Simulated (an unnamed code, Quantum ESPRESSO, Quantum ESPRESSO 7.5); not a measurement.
# Evanescent states of ZrO2, fluorite type, lattice constant set to 4.867 Å

Wanted: the complex band structure of ZrO2, fluorite type, lattice constant set to 4.867 Å, as for a tunnel barrier.

Calculated with Quantum ESPRESSO 7.5; plane-wave DFT, LDA, PseudoDojo norm-conserving pseudopotentials (cross-check by the unnamed code with PAW datasets).

### Step 1. The starting structure

Symmetry: Fm-3m, No. 225, cubic system. The conventional cell has a = 4.867 Å, b = 4.867 Å, c = 4.867 Å, α = 90.00°, β = 90.00°, γ = 90.00°. Nearest to Zr lie 8 O at 2.11 Å. Nearest to O lie 4 Zr at 2.11 Å. Farther neighbours and most contacts between anions are not listed.

### Step 2. SCF with pw.x

pwcond needs a cell whose third axis lies along the current and stands perpendicular to the other two.

scf.in

```
&control
  prefix = 'scf'
  outdir = './out'
  pseudo_dir = './pseudo'
  calculation = 'scf'
  tprnfor = .true.
/
&system
  ibrav = 0
  nat = 6
  ntyp = 2
  ecutwfc = 72
  ecutrho = 288
  occupations = 'fixed'
  nbnd = 28
/
&electrons
  conv_thr = 1e-09
  mixing_beta = 0.6
  electron_maxstep = 120
/
ATOMIC_SPECIES
  Zr  91.2240  Zr.dojo-sr-lda-0.4.1-standard.upf
  O   15.9990  O.dojo-sr-lda-0.4.1-standard.upf
CELL_PARAMETERS angstrom
  3.44148870403493 0.00000000000000 0.00000000000000
  0.00000000000000 3.44148870403493 0.00000000000000
  0.00000000000000 0.00000000000000 4.86700000000000
ATOMIC_POSITIONS crystal
  Zr  0.000000000000 0.000000000000 0.000000000000
  O   0.500000000000 0.000000000000 0.250000000000
  O   0.000000000000 0.500000000000 0.250000000000
  Zr  0.500000000000 0.500000000000 0.500000000000
  O   0.500000000000 0.000000000000 0.750000000000
  O   0.000000000000 0.500000000000 0.750000000000
K_POINTS automatic
  8 8 6 0 0 0
```

Launch:

```bash
$ OMP_NUM_THREADS=1 mpirun -n 2 pw.x -nk 2 -in scf.in > scf.out
```

Output:

```text
Program PWSCF v.7.5 starts
[citation notice left out]

     Parallel version (MPI & OpenMP), running on       2 processor cores
     Number of MPI processes:                 2
     Threads/MPI process:                     1

     MPI processes distributed on     1 nodes
[...]
Current dimensions of program PWSCF are:
     Max number of different atomic species (ntypx) = 10
     Max number of k-points (npk) =  40000
     Max angular momentum in pseudopotentials (lmaxx) =  4
     Found identity + ( -0.5000 -0.5000 -0.5000) symmetry
     This is a supercell, fractional translations are disabled
     Message from routine setup:
     using ibrav=0 with symmetry is DISCOURAGED, use correct ibrav instead

     K-points division:     npool     =       2
     Subspace diagonalization in iterative solution of the eigenvalue problem:
     a serial algorithm will be used

     G-vector sticks info
     --------------------
     sticks:   dense  smooth     PW     G-vecs:    dense   smooth      PW
     Sum         973     973    293                32173    32173    5223

     Using Slab Decomposition

     bravais-lattice index     =            0
     lattice parameter (alat)  =       6.5035  a.u.
     unit-cell volume          =     389.0009 (a.u.)^3
     number of atoms/cell      =            6
     number of atomic types    =            2
     number of electrons       =        48.00
     number of Kohn-Sham states=           28
     kinetic-energy cutoff     =      72.0000  Ry
     charge density cutoff     =     288.0000  Ry
     scf convergence threshold =      1.0E-09
     mixing beta               =       0.6000
     number of iterations used =            8  plain     mixing
     Exchange-correlation= SLA  PW   NOGX NOGC
                           (   1   4   0   0   0   0   0)

     celldm(1)=   6.503471  celldm(2)=   0.000000  celldm(3)=   0.000000
     celldm(4)=   0.000000  celldm(5)=   0.000000  celldm(6)=   0.000000

     crystal axes: (cart. coord. in units of alat)
               a(1) = (   1.000000   0.000000   0.000000 )
               a(2) = (   0.000000   1.000000   0.000000 )
               a(3) = (   0.000000   0.000000   1.414214 )

     reciprocal axes: (cart. coord. in units 2 pi/alat)
               b(1) = (  1.000000  0.000000  0.000000 )
               b(2) = (  0.000000  1.000000  0.000000 )
               b(3) = (  0.000000  0.000000  0.707107 )

     PseudoPot. # 1 for Zr read from file:
     ./pseudo/Zr.dojo-sr-lda-0.4.1-standard.upf
     Pseudo is Norm-conserving + core correction, Zval = 12.0
     Generated using ONCVPSP code by D. R. Hamann
     Using radial grid of 1584 points,  6 beta functions with:
                l(1) =   0
                l(2) =   0
                l(3) =   1
                l(4) =   1
                l(5) =   2
                l(6) =   2

     PseudoPot. # 2 for O  read from file:
     ./pseudo/O.dojo-sr-lda-0.4.1-standard.upf
     Pseudo is Norm-conserving + core correction, Zval =  6.0
     Generated using ONCVPSP code by D. R. Hamann
     Using radial grid of  926 points,  5 beta functions with:
                l(1) =   0
                l(2) =   0
                l(3) =   1
                l(4) =   1
                l(5) =   2

     atomic species   valence    mass     pseudopotential
     Zr               12.00    91.22400     Zr( 1.00)
     O                 6.00    15.99900     O ( 1.00)

     16 Sym. Ops., with inversion, found

   Cartesian axes

     site n.     atom                  positions (alat units)
         1        Zr     tau(   1) = (   0.0000000   0.0000000   0.0000000  )
         2        O      tau(   2) = (   0.5000000   0.0000000   0.3535534  )
         3        O      tau(   3) = (   0.0000000   0.5000000   0.3535534  )
         4        Zr     tau(   4) = (   0.5000000   0.5000000   0.7071068  )
         5        O      tau(   5) = (   0.5000000   0.0000000   1.0606602  )
         6        O      tau(   6) = (   0.0000000   0.5000000   1.0606602  )

     number of k points=    60
                       cart. coord. in units 2pi/alat
        k(    1) = (   0.0000000   0.0000000   0.0000000), wk =   0.0052083
        k(    2) = (   0.0000000   0.0000000   0.1178511), wk =   0.0104167
        k(    3) = (   0.0000000   0.0000000   0.2357023), wk =   0.0104167
        k(    4) = (   0.0000000   0.0000000  -0.3535534), wk =   0.0052083
        k(    5) = (   0.0000000   0.1250000   0.0000000), wk =   0.0208333
        k(    6) = (   0.0000000   0.1250000   0.1178511), wk =   0.0416667
        k(    7) = (   0.0000000   0.1250000   0.2357023), wk =   0.0416667
        k(    8) = (   0.0000000   0.1250000  -0.3535534), wk =   0.0208333
        k(    9) = (   0.0000000   0.2500000   0.0000000), wk =   0.0208333
        k(   10) = (   0.0000000   0.2500000   0.1178511), wk =   0.0416667
[...]
k(   60) = (  -0.5000000  -0.5000000  -0.3535534), wk =   0.0052083

     Dense  grid:    32173 G-vectors     FFT dimensions: (  36,  36,  50)

     Estimated max dynamical RAM per process >      87.11 MB

     Estimated total dynamical RAM >     166.37 MB

     Check: negative core charge=   -0.000004

     Initial potential from superposition of free atoms

     starting charge      47.9960, renormalised to      48.0000
     Starting wfcs are   36 randomized atomic wfcs

     total cpu time spent up to now is        8.1 secs

     per-process dynamical memory:    78.2 Mb

     Self-consistent Calculation

     iteration #  1     ecut=    72.00 Ry     beta= 0.60
     Davidson diagonalization with overlap
     ethr =  1.00E-02,  avg # of iterations =  2.0

     total cpu time spent up to now is       18.5 secs

     total energy              =    -334.81644097 Ry
     estimated scf accuracy    <       2.06870150 Ry

     iteration #  2     ecut=    72.00 Ry     beta= 0.60
[...]
total energy              =    -335.38951702 Ry
     estimated scf accuracy    <       1.43300534 Ry

     iteration #  3     ecut=    72.00 Ry     beta= 0.60
[...]
total energy              =    -335.66235466 Ry
     estimated scf accuracy    <       0.01402647 Ry

     iteration #  4     ecut=    72.00 Ry     beta= 0.60
[...]
total energy              =    -335.67225472 Ry
     estimated scf accuracy    <       0.03614022 Ry

     iteration #  5     ecut=    72.00 Ry     beta= 0.60
[...]
total energy              =    -335.67969539 Ry
     estimated scf accuracy    <       0.00011840 Ry

     iteration #  6     ecut=    72.00 Ry     beta= 0.60
[...]
total energy              =    -335.67907678 Ry
     estimated scf accuracy    <       0.00290913 Ry

     iteration #  7     ecut=    72.00 Ry     beta= 0.60
[...]
total energy              =    -335.67957886 Ry
     estimated scf accuracy    <       0.00000620 Ry

     iteration #  8     ecut=    72.00 Ry     beta= 0.60
[...]
total energy              =    -335.67957818 Ry
     estimated scf accuracy    <       0.00001160 Ry

     iteration #  9     ecut=    72.00 Ry     beta= 0.60
[...]
total energy              =    -335.67958203 Ry
     estimated scf accuracy    <       0.00000311 Ry

     iteration # 10     ecut=    72.00 Ry     beta= 0.60
[...]
total energy              =    -335.67958219 Ry
     estimated scf accuracy    <       0.00000034 Ry

     iteration # 11     ecut=    72.00 Ry     beta= 0.60
[...]
End of self-consistent calculation

          k = 0.0000 0.0000 0.0000 (  4033 PWs)   bands (ev):

   -33.0999 -32.9708 -12.3067 -11.3061 -11.3061 -10.9897 -10.9897 -10.9897
    -4.3365  -2.8205  -1.2185  -1.1382   7.3432   8.0845   8.0845   8.0845
    10.8378  10.8378  12.4553  12.4553  13.5941  13.5941  13.5942  14.1870
    17.7866  17.7866  18.3310  19.5932

          k = 0.0000 0.0000 0.1179 (  4037 PWs)   bands (ev):

   -33.0913 -32.9795 -12.2362 -11.2855 -11.2855 -11.1037 -11.0115 -11.0115
    -4.1274  -2.7321  -1.4492  -1.2869   7.6724   8.1924   8.1924   8.4333
    10.4236  10.4236  12.8099  12.8099  12.8879  13.6043  13.6291  13.6291
    17.8838  18.1500  18.4600  19.4382

          k = 0.0000 0.0000 0.2357 (  4017 PWs)   bands (ev):

   -33.0679 -33.0033 -12.0341 -11.3891 -11.2287 -11.2287 -11.0706 -11.0706
    -3.5693  -2.4777  -2.0468  -1.6560   8.5131   8.5131   8.5777   9.3898
     9.6997   9.6997  11.4271  12.2677  13.3278  13.3278  13.6836  13.6836
    18.1622  18.6974  18.7499  19.0486

          k = 0.0000 0.0000-0.3536 (  4040 PWs)   bands (ev):

   -33.0357 -33.0357 -11.7316 -11.7316 -11.1502 -11.1502 -11.1502 -11.1502
    -2.8172  -2.8172  -2.0943  -2.0943   9.0288   9.0288   9.0288   9.0288
     9.8915   9.8915  10.7488  10.7488  13.6257  13.6257  13.6257  13.6257
    18.5786  18.5786  18.9220  18.9220

          k = 0.0000 0.1250 0.0000 (  4019 PWs)   bands (ev):

   -33.0903 -32.9710 -12.2414 -11.4095 -11.2896 -11.1311 -11.0157 -10.9970
    -4.1067  -2.6932  -1.3242  -1.2997   7.5548   8.2002   8.2108   8.4659
    10.6174  10.8297  12.2257  12.5817  13.2021  13.2156  13.6353  14.1104
    17.9680  18.1425  18.4924  19.5935

          k = 0.0000 0.1250 0.1179 (  4017 PWs)   bands (ev):

   -33.0824 -32.9790 -12.1857 -11.3776 -11.2704 -11.2541 -11.0171 -11.0111
    -3.9290  -2.6226  -1.5274  -1.4151   7.8616   8.3047   8.3099   8.7692
    10.3349  10.3954  12.6166  12.8071  12.9711  13.2553  13.2798  13.5662
    18.1965  18.3016  18.5997  19.4160

[...]
highest occupied, lowest unoccupied level (ev):    14.1870   17.7866

!    total energy              =    -335.67958231 Ry
     estimated scf accuracy    <          5.2E-10 Ry

     The total energy is the sum of the following terms:
     one-electron contribution =     -28.38215680 Ry
     hartree contribution      =      49.28877082 Ry
     xc contribution           =     -73.94912845 Ry
     ewald contribution        =    -282.63706787 Ry

     convergence has been achieved in  11 iterations

     Forces acting on atoms (cartesian axes, Ry/au):

     atom    1 type  1   force =     0.00000000    0.00000000    0.00000000
     atom    2 type  2   force =     0.00000000    0.00000000    0.00000085
     atom    3 type  2   force =     0.00000000    0.00000000    0.00000085
     atom    4 type  1   force =     0.00000000    0.00000000    0.00000000
     atom    5 type  2   force =     0.00000000    0.00000000   -0.00000085
     atom    6 type  2   force =     0.00000000    0.00000000   -0.00000085

     Total force =     0.000002     Total SCF correction =     0.000005
     SCF correction compared to forces is large: reduce conv_thr to get better values

[...]
=------------------------------------------------------------------------------=
   JOB DONE.
=------------------------------------------------------------------------------=
```

Run time: 2.8 min. Hardware: 2 MPI ranks of Arm Neoverse N1, shared host; peak memory 0.25 GiB; 4.5 min of CPU time.

This step gave:

| Item | Value |
| --- | --- |
| free energy | -4567.1534 eV |
| valence top, on the run's zero | 14.19 eV |
| conduction bottom, on the run's zero | 17.79 eV |
| gap by band count | 3.600 eV |

The run needed 11 iterations to bring the estimated error under 1e-09 Ry.

(Continued in part 2 of 3.)

[Logs are printed without paths, hosts, clocks, repeated set-up lines and the standing remarks that a program may print on its own settings, such as how far it seeks lower states.]

[Hosts, paths, dates, database ids (printed as entryN), source tags and the programs' standing remarks are cut or masked in the printed files.]

[Maps of the electrostatic potential energy from the unnamed code leave out the sawtooth potential of an applied field or a dipole correction, so their vacuum need not be flat; planar profiles and work functions include it.]
